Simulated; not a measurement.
# AlInH6 (built on the sites of a database entry of AlH3): from the cell to its phonons, part 2 of 3

Task: relax AlInH6 (built on the sites of a database entry of AlH3), then find its harmonic phonons.

DFT PBEsol, scalar-relativistic, plane waves, PAW.

So far: Set-up; Rough relaxation; Bringing the structure to rest. The relaxed cell has a = 4.608, c = 12.475 Å (conventional setting).

The structure was built from a prototype and need not be the compound's stable phase.

## 4. Relaxing to small forces for the phonons

Phonons need a cell at rest on their own settings, so the relaxation is repeated with tight tolerances on forces and stress on the k mesh and occupations of the first response run.

The input, input.yaml:

```yaml
crystal:
  lattice:
    - [2.3041631693, 1.3303075814, 4.1583247914]
    - [-2.3041631693, 1.3303075814, 4.1583247914]
    - [0.0, -2.6606200968, 4.1583232129]
  atoms:
    - { symbol: Al, position: [0.0, 0.0, 0.0] }
    - { symbol: In, position: [0.5, 0.5, 0.5] }
    - { symbol: H, position: [0.9163295714, 0.6109523994, 0.2350362151] }
    - { symbol: H, position: [0.2350362151, 0.9163295714, 0.6109523994] }
    - { symbol: H, position: [0.6109523994, 0.2350362151, 0.9163295714] }
    - { symbol: H, position: [0.0836704286, 0.3890476006, 0.7649637849] }
    - { symbol: H, position: [0.7649637849, 0.0836704286, 0.3890476006] }
    - { symbol: H, position: [0.3890476006, 0.7649637849, 0.0836704286] }
kpoints:
  mp_grid: { grid: [9, 9, 9] }
hamiltonian:
  xc: pbesol
scf:
  occupations: { method: fixed }
output:
  forces: true
  stress: true
  eigenvalues: true
relax:
  adjacent_minimum: "off"
  f_tol: 0.001
  max_steps: 60
  cell: { stress_tol: 0.01 }
```

On the command line:

```sh
$ dft run input.yaml --threads 8 --pin off --max-ram 14336MiB --backend cpu --events-out ev --progress --plain --runs-dir out
```

Numbers of over 12 decimals in the logs are rounded to 6 here.

Log:

```text
[...]
Crystal: 8 atoms, lattice volume = 76.478 Å³
Basis set: ecut = 420 eV, 1513 PW (Γ), exchange–correlation on 72×72×72 points (8 copies of the dense FFT grid, shifted against one another)
Bands: 19, of which v1, the nominal top of the filled ones, is band 11 counted from 1 (10 counted from 0)
Symmetry: 6 space group operations
[...]
k-points: 125 of 729
[...]
- [0, -2.659159, 4.159442]
  atoms:
    - { symbol: Al, position: [0, 0, 0] }
    - { symbol: In, position: [0.500000, 0.500000, 0.500000] }
    - { symbol: H, position: [0.916581, 0.610636, 0.235124] }
    - { symbol: H, position: [0.235124, 0.916581, 0.610636] }
    - { symbol: H, position: [0.610636, 0.235124, 0.916581] }
    - { symbol: H, position: [0.083419, 0.389364, 0.764876] }
    - { symbol: H, position: [0.764876, 0.083419, 0.389364] }
    - { symbol: H, position: [0.389364, 0.764876, 0.083419] }
[key lines of the parts left out:]
SCF converged after 6 iterations
Free energy (F): -6142.438160 eV
Fermi energy:    3.193082 eV
P = ⅓ Tr σ = 0.0037 GPa (0.037 kbar)
```

Run time: 5.9 s. Hardware: 8 threads of Arm Neoverse V2, shared host; peak memory 0.55 GiB; 43 s of CPU time.

Little changed from the start: no atom moved by 0.005 Å and no cell edge by 0.1 %.

This step gave:

- pressure: 0.003697 GPa
- gap on the k-mesh: 0.4916 eV
- volume per atom: 9.552 Å³
- direct gap on mesh: 0.4916 eV

The largest force component left is 0.48 meV/Å and the pressure is 0.004 GPa, within the tolerances set. The cell now holds 9.55 Å³/atom.

## 5. Modes at Γ

The zone centre comes first: it holds the modes that light can see, as far as symmetry allows. The response to a homogeneous field gives the Born charges and the dielectric tensor, and its change with displacement the Raman tensors.

The input, input.yaml:

```yaml
crystal:
  lattice:
    - [2.3028980635, 1.3295771717, 4.1594439441]
    - [-2.3028980635, 1.3295771717, 4.1594439441]
    - [0.0, -2.6591592788, 4.1594423665]
  atoms:
    - { symbol: Al, position: [0.0, 0.0, 0.0] }
    - { symbol: In, position: [0.5, 0.5, 0.5] }
    - { symbol: H, position: [0.9165814507, 0.6106356623, 0.2351242683] }
    - { symbol: H, position: [0.2351242683, 0.9165814507, 0.6106356623] }
    - { symbol: H, position: [0.6106356623, 0.2351242683, 0.9165814507] }
    - { symbol: H, position: [0.0834185493, 0.3893643377, 0.7648757317] }
    - { symbol: H, position: [0.7648757317, 0.0834185493, 0.3893643377] }
    - { symbol: H, position: [0.3893643377, 0.7648757317, 0.0834185493] }
kpoints:
  mp_grid: { grid: [9, 9, 9] }
hamiltonian:
  xc: pbesol
scf:
  occupations: { method: fixed }
output:
  eigenvalues: true
phonons:
  method: dfpt
  dielectric: true
  rigid_motions: translations
  raman: true
```

Log:

```text
[...]
Crystal: 8 atoms, lattice volume = 76.414 Å³
Basis set: ecut = 420 eV, 1513 PW (Γ), exchange–correlation on 72×72×72 points (8 copies of the dense FFT grid, shifted against one another)
Bands: 19, of which v1, the nominal top of the filled ones, is band 11 counted from 1 (10 counted from 0)
Symmetry: 6 space group operations
k-points: 365 of 729 (irreducible under 1 space group operation, time reversal used)
[...]
SCF iter   1: F=—  HF=-6142.452101 eV  |F-HF|=—  |Δ(HF+E_count)|=         —  Δρ=8.09e-3  dr2=4.10e-2  ethr=1.77e-3  ⟨swp⟩=4.9  Hψ=31223  notcnv=0  defer=2157
[...]
SCF iter   8: F=-6142.438160 eV  HF=-6142.438160 eV  |F-HF|=1.82e-12  |Δ(HF+E_count)|=  1.80e-10  Δρ=6.76e-8  dr2=4.15e-12  ethr=1.00e-12  ⟨swp⟩=11.6  Hψ=47051  notcnv=0
SCF 1 converged in 8 iterations: F = -6142.438160 eV  dr2 = 4.15e-12
[...]
NSCF: frozen V_eff on 25 k-points
DFPT response loops at Γ: preconditioner auto → Resta (q_TF=auto, 2.217 Å⁻¹)  ε∞=11.0 (no band partly filled); β = 1.00, the filter's whole step (`scf.mixing.beta` (0.50) is not read by the response loops at its default; to damp them type it under 1.00, their step now; it binds the ground state too); Broyden in place of MSR1
── the response to a field inside a basis, on 10×10×10 k-points: an SCF that follows is theirs, and a resumed run solves both again ──
Bands: 12, of which v1, the nominal top of the filled ones, is band 11 counted from 1 (10 counted from 0)
k-points: 170
[...]
Eigensolver: Dense (170 Hₖ)
SCF iter   1: F=—  HF=-6142.435475 eV  |F-HF|=—  |Δ(HF+E_count)|=         —  Δρ=2.18e-4  dr2=5.93e-6  ethr=1.00e-1
[...]
SCF iter   5: F=-6142.435485 eV  HF=-6142.435485 eV  |F-HF|=2.36e-11  |Δ(HF+E_count)|=  5.51e-10  Δρ=2.74e-7  dr2=6.91e-11  ethr=1.40e-11
SCF 1 converged in 5 iterations: F = -6142.435485 eV  dr2 = 6.91e-11
[...]
SCF converged after 8 iterations
Free energy (F): -6142.438160 eV
[...]
Internal energy: -6142.438160 eV  (E = F + TS)
E sigma→0 (E₀):  -6142.438160 eV
Fermi energy:    3.193082 eV
[...]
--- Band table (eV; the first three rows and the last of 365) ---
  k-point 0: bands = [... 7 lower, 0.9880, 0.9880, 3.1931, 3.1931, 3.6847, 7.8957, 7.8957, 8.6482, ... 4 higher]
  k-point 1: bands = [... 7 lower, 0.5539, 0.9696, 2.9494, 3.0933, 4.0720, 7.6854, 7.9360, 8.8590, ... 4 higher]
  k-point 2: bands = [... 7 lower, 0.5172, 0.9462, 2.4283, 2.7748, 4.7494, 7.1641, 8.0174, 8.7516, ... 4 higher]
  k-point 364: bands = [... 7 lower, 0.3314, 0.8380, 1.6451, 2.3039, 5.8237, 6.4169, 9.0765, 10.4801, ... 4 higher]
--- Phonons (Γ-DFPT): 7 representative perturbations + reference, on 365 of 729 k-points (Σ response iterations 23) ---
  k mesh reduced under 1 symmetry operation, with k and −k counted as one. Each operation leaves every solved perturbation unchanged. A smaller set is not considered because the run solves the response to a homogeneous field
  ASR residual: 4.935e-5 → 0.000e0 eV/Å²; symmetrization residual: 1.486e-4 eV/Å²
  ASR residual per site (eV/Å²): 2.32e-5 4.94e-5 1.53e-5 1.54e-5 1.53e-5 1.53e-5 1.54e-5 1.53e-5
  Γ frequencies (cm⁻¹): 0.00 0.00 0.00 177.17 177.17 228.77 452.16 455.14 455.14 521.69 521.69 743.44 784.85 791.72 791.72 899.68 942.37 942.37 1190.54 1190.54 1485.02 1528.50 1528.50 1771.14
  ε∞ (high-frequency dielectric tensor):
        5.803593    -0.000000    -0.000000
       -0.000000     5.803593    -0.000000
       -0.000000    -0.000000     6.274060
  ε⁰ (static dielectric tensor: ions relaxed, cell fixed):
       18.463075     0.000000     0.000000
        0.000000    18.463075    -0.000002
        0.000000    -0.000002    23.205286
  ε⁰ − ε∞ (ionic part):
       12.659482     0.000000     0.000000
        0.000000    12.659482    -0.000002
        0.000000    -0.000002    16.931226
  softest optical mode at Γ: 177.17 cm⁻¹; the repairs (sum rule, projections) moved no ω² at Γ by more than (31.14 cm⁻¹)²
  Born effective charges Z* (e; rows j = field, columns β = displacement):
    site 0:
         2.71032    0.97821    0.00000
        -0.97821    2.71032   -0.00000
        -0.00000   -0.00000    3.16053
    site 1:
         3.08509   -0.58253   -0.00000
         0.58253    3.08509   -0.00000
         0.00000   -0.00000    3.31484
    site 2:
        -0.67535   -0.06336   -0.01427
         0.06854   -1.25645   -0.48929
         0.05094   -0.49136   -1.07923
    site 3:
        -1.10893   -0.31887    0.43087
        -0.18697   -0.82287    0.23229
         0.40007    0.28979   -1.07923
    site 4:
        -1.11342    0.18438   -0.41660
         0.31628   -0.81838    0.25700
        -0.45100    0.20157   -1.07923
    site 5:
        -0.67535   -0.06336   -0.01427
         0.06854   -1.25645   -0.48929
         0.05094   -0.49136   -1.07923
    site 6:
        -1.10893   -0.31887    0.43087
        -0.18697   -0.82287    0.23229
         0.40007    0.28979   -1.07923
    site 7:
        -1.11342    0.18438   -0.41660
         0.31628   -0.81838    0.25700
        -0.45100    0.20157   -1.07923
  Z* charge neutrality: 1.503e-3 e pre-enforcement
  solved inside a basis spanned on kpoints, on 10×10×10 k-points transformed towards the longest dipole: ε∞ is read to err by 2.2e-2, Z* by 1.5e-2 e (field_mesh: kpoints solves on kpoints); Z* is corrected for what the basis lacks
  Raman tensors (in the event stream and the table raman_tensors.tsv): an entry may err by 6.7e-1 Å², one of the second-order susceptibility by 3.0e-19 pm/V (basis, points and sum rule); their sum over the sites missed zero by 8.882e-16 Å² ahead of its enforcement
  optical modes at Γ without the LO–TO term, one row a degenerate level:
      ω (cm⁻¹)  modes    IR ((D/Å)²/amu)  static Raman (Å⁴/amu)  depolarisation
        177.17      2            15.0699                 0.0000               —
        228.77      1             7.1999                 0.0000               —
        452.16      1            85.5446                 0.0000               —
        455.14      2             0.0000               332.2465           0.750
        521.69      2            52.9294                 0.0000               —
        743.44      1             0.0000               706.0557           0.201
        784.85      1             0.0000              4526.7762           0.005
        791.72      2           102.5098                 0.0000               —
        899.68      1             0.0873                 0.0000               —
        942.37      2             0.0000               659.0506           0.750
       1190.54      2             0.0000              1761.7301           0.750
       1485.02      1           111.3776                 0.0000               —
       1528.50      2           161.1796                 0.0000               —
       1771.14      1             0.0000                18.7855           0.441
  optical modes at Γ + LO–TO along q̂ = [1.0000, 0.0000, 0.0000]:
      ω (cm⁻¹)  modes    IR ((D/Å)²/amu)  static Raman (Å⁴/amu)  depolarisation
        177.17      1             7.5349                 0.0000               —
        219.40      1             1.5691                 0.0000               —
        228.77      1             7.1999                 0.0000               —
        452.16      1            85.5446                 0.0000               —
        455.14      2             0.0000               332.2465           0.750
        521.69      1            26.4647                 0.0000               —
        581.48      1             6.3597                 0.0000               —
        743.44      1             0.0000               706.0557           0.201
        784.85      1             0.0000              4526.7762           0.005
        791.72      1            51.2549                 0.0000               —
        899.68      1             0.0873                 0.0000               —
        933.36      1            44.0906                 0.0000               —
        942.37      2             0.0000               659.0506           0.750
       1190.54      2             0.0000              1761.7301           0.750
       1485.02      1           111.3776                 0.0000               —
       1528.50      1            80.5898                 0.0000               —
       1675.37      1           113.8249                 0.0000               —
       1771.14      1             0.0000                18.7855           0.441
  optical modes at Γ + LO–TO along q̂ = [0.0000, 1.0000, 0.0000]:
      ω (cm⁻¹)  modes    IR ((D/Å)²/amu)  static Raman (Å⁴/amu)  depolarisation
        177.17      1             7.5349                 0.0000               —
        219.40      1             1.5691                 0.0000               —
        228.77      1             7.1999                 0.0000               —
        452.16      1            85.5446                 0.0000               —
        455.14      2             0.0000               332.2465           0.750
        521.69      1            26.4647                 0.0000               —
        581.48      1             6.3597                 0.0000               —
        743.44      1             0.0000               706.0557           0.201
        784.85      1             0.0000              4526.7762           0.005
        791.72      1            51.2549                 0.0000               —
        899.68      1             0.0873                 0.0000               —
        933.36      1            44.0906                 0.0000               —
        942.37      2             0.0000               659.0506           0.750
       1190.54      2             0.0000              1761.7301           0.750
       1485.02      1           111.3776                 0.0000               —
       1528.50      1            80.5898                 0.0000               —
       1675.37      1           113.8249                 0.0000               —
       1771.14      1             0.0000                18.7855           0.441
  optical modes at Γ + LO–TO along q̂ = [0.0000, 0.0000, 1.0000]:
      ω (cm⁻¹)  modes    IR ((D/Å)²/amu)  static Raman (Å⁴/amu)  depolarisation
        177.17      2            15.0699                 0.0000               —
        246.16      1             0.4608                 0.0000               —
        455.14      2             0.0000               332.2465           0.750
        521.69      2            52.9294                 0.0000               —
        717.67      1            52.6149                 0.0000               —
        743.44      1             0.0000               706.0557           0.201
        784.85      1             0.0000              4526.7762           0.005
        791.72      2           102.5098                 0.0000               —
        899.99      1             0.1862                 0.0000               —
        942.37      2             0.0000               659.0506           0.750
       1190.54      2             0.0000              1761.7301           0.750
       1528.50      2           161.1796                 0.0000               —
       1671.63      1           150.9476                 0.0000               —
       1771.14      1             0.0000                18.7855           0.441
```

The job ended after 3 min (8 threads; peak memory 2.3 GiB).

In the SCF lines HF is the Harris–Foulkes energy and dr2 the Hartree energy of the density residual, in eV; the loop may stop once dr2 is under the threshold and the program's other checks hold. Hψ counts applications of the Hamiltonian.

Numbers from this step:

```
sum-rule residual before enforcement                    : 4.94e-5 eV/Å²
miss of the charge sum rule                             : 0.001503 e
estimated error of the dielectric tensor                : 0.02152
estimated error of the Born charges                     : 0.01533 e
point group                                             : -3
highest optical mode at the zone centre (no LO-TO term) : 1771 cm⁻¹
lowest optical zone-centre mode                         : 177.2 cm⁻¹
mean high-frequency dielectric constant                 : 5.960
largest Born charge (third of the trace)                : 3.162 e
mean static dielectric constant                         : 20.04
top of the zone-centre spectrum with the field          : 1771 cm⁻¹
```

Without the LO-TO term. Patterns of degenerate modes are one choice out of their space. The modes at Γ (shares of kinetic energy by element, %):

| mode | frequency (cm⁻¹) | symmetry | Al % | In % | H % |
| --- | --- | --- | --- | --- | --- |
| 1 | 0.0 | acoustic | 18 | 78 | 4 |
| 2 | 0.0 | acoustic | 18 | 78 | 4 |
| 3 | 0.0 | acoustic | 18 | 78 | 4 |
| 4 | 177.2 | Eu | 67 | 21 | 12 |
| 5 | 177.2 | Eu | 67 | 21 | 12 |
| 6 | 228.8 | Au | 60 | 21 | 18 |
| 7 | 452.2 | Au | 17 | 0 | 83 |
| 8 | 455.1 | Eg | 0 | 0 | 100 |
| 9 | 455.1 | Eg | 0 | 0 | 100 |
| 10 | 521.7 | Eu | 5 | 0 | 95 |
| 11 | 521.7 | Eu | 5 | 0 | 95 |
| 12 | 743.4 | Ag | 0 | 0 | 100 |
| 13 | 784.9 | Ag | 0 | 0 | 100 |
| 14 | 791.7 | Eu | 8 | 1 | 91 |
| 15 | 791.7 | Eu | 8 | 1 | 91 |
| 16 | 899.7 | Au | 3 | 1 | 96 |
| 17 | 942.4 | Eg | 0 | 0 | 100 |
| 18 | 942.4 | Eg | 0 | 0 | 100 |
| 19 | 1190.5 | Eg | 0 | 0 | 100 |
| 20 | 1190.5 | Eg | 0 | 0 | 100 |
| 21 | 1485.0 | Au | 1 | 0 | 99 |
| 22 | 1528.5 | Eu | 1 | 0 | 99 |
| 23 | 1528.5 | Eu | 1 | 0 | 99 |
| 24 | 1771.1 | Ag | 0 | 0 | 100 |

Displacements in mode 5 (177.2 cm⁻¹), the largest set to 1:
```
Al1  1.00  0.00  0.00
In2 -0.27 -0.03  0.00
H3   0.57  0.22 -0.22
H4   0.34  0.72  0.26
H5   0.88  0.68 -0.04
H6   0.57  0.22 -0.22
H7   0.34  0.72  0.26
H8   0.88  0.68 -0.04
```

Displacements in mode 24 (1771.1 cm⁻¹), the largest set to 1:
```
Al1  0.00  0.00  0.00
In2  0.00  0.00  0.00
H3  -0.07  1.00  0.80
H4  -0.83 -0.56  0.80
H5   0.90 -0.44  0.80
H6   0.07 -1.00 -0.80
H7   0.83  0.56 -0.80
H8  -0.90  0.44 -0.80
```

Optical modes at the zone centre, without and with the macroscopic field of the longitudinal modes; each column is sorted by frequency, so a row need not hold one and the same mode. Modes with and without the field, by row:

| rank among optical modes | no field (cm⁻¹) | q along (1, 0, 0) (cm⁻¹) | q along (0, 0, 1) (cm⁻¹) |
| --- | --- | --- | --- |
| 1 | 177.2 | 177.2 | 177.2 |
| 2 | 177.2 | 219.4 | 177.2 |
| 3 | 228.8 | 228.8 | 246.2 |
| 4 | 452.2 | 452.2 | 455.1 |
| 5 | 455.1 | 455.1 | 455.1 |
| 6 | 455.1 | 455.1 | 521.7 |
| 7 | 521.7 | 521.7 | 521.7 |
| 8 | 521.7 | 581.5 | 717.7 |
| 9 | 743.4 | 743.4 | 743.4 |
| 10 | 784.9 | 784.9 | 784.9 |
| 11 | 791.7 | 791.7 | 791.7 |
| 12 | 791.7 | 899.7 | 791.7 |
| 13 | 899.7 | 933.4 | 900 |
| 14 | 942.4 | 942.4 | 942.4 |
| 15 | 942.4 | 942.4 | 942.4 |
| 16 | 1190 | 1190 | 1190 |
| 17 | 1190 | 1190 | 1190 |
| 18 | 1485 | 1485 | 1528 |
| 19 | 1528 | 1528 | 1528 |
| 20 | 1528 | 1675 | 1672 |
| 21 | 1771 | 1771 | 1771 |

Born charge (rows field, columns displacement) (e), principal values of the symmetric part by kind of site:

```
atom  atoms with these values    low  middle   high   mean
 Al1                        1   2.71    2.71   3.16   2.86
 In2                        1   3.09    3.09   3.31   3.16
  H3                        6  -1.67   -0.69  -0.66  -1.00
```

In full for Al1:

```
 2.71  0.98  0.00
-0.98  2.71  0.00
 0.00  0.00  3.16
```

High-frequency dielectric tensor:

```
5.80 0.00 0.00
0.00 5.80 0.00
0.00 0.00 6.27
```

Static dielectric tensor (ions relaxed, fixed cell):

```
18.46  0.00  0.00
 0.00 18.46  0.00
 0.00  0.00 23.21
```

Transverse modes. Lines of the infrared spectrum (strongest = 100):

| position (cm⁻¹) | label | relative intensity |
| --- | --- | --- |
| 177 | Eu | 9.3 |
| 229 | Au | 4.5 |
| 452 | Au | 53 |
| 455 | Eg | 0.0 |
| 522 | Eu | 33 |
| 743 | Ag | 0.0 |
| 785 | Ag | 0.0 |
| 792 | Eu | 64 |
| 900 | Au | 0.1 |
| 942 | Eg | 0.0 |
| 1190 | Eg | 0.0 |
| 1485 | Au | 69 |
| 1528 | Eu | 100 |
| 1771 | Ag | 0.0 |

Activity x (w_L - w)^4 (n + 1)/w, 532 nm, 300 K; the tensors are static ones, while 532 nm light lies above the computed direct gap, where resonance would change the heights; modes without the macroscopic field alone. Raman lines, with heights relative to the strongest:

```csv
position (cm⁻¹),label,relative intensity
177,Eu,0.0
229,Au,0.0
452,Au,0.0
455,Eg,15
522,Eu,0.0
743,Ag,17
785,Ag,100
792,Eu,0.0
900,Au,0.0
942,Eg,12
1190,Eg,23
1485,Au,0.0
1528,Eu,0.0
1771,Ag,0.1
```

Before it was imposed, the acoustic sum rule was missed by 4.9e-5 eV/Å² and the charge sum rule by 0.0015 e. Small misses are needed for a sound result but don't prove that mesh and cutoff are converged. The lowest optical mode is real, 177 cm⁻¹.

(Continued in part 3 of 3.)

[Logs are printed without paths, hosts, clocks, repeated set-up lines and the standing remarks that a program may print on its own settings, such as how far it seeks lower states.]

[Hosts, paths, dates, database ids (printed as entryN), source tags and the programs' standing remarks are cut or masked in the printed files.]
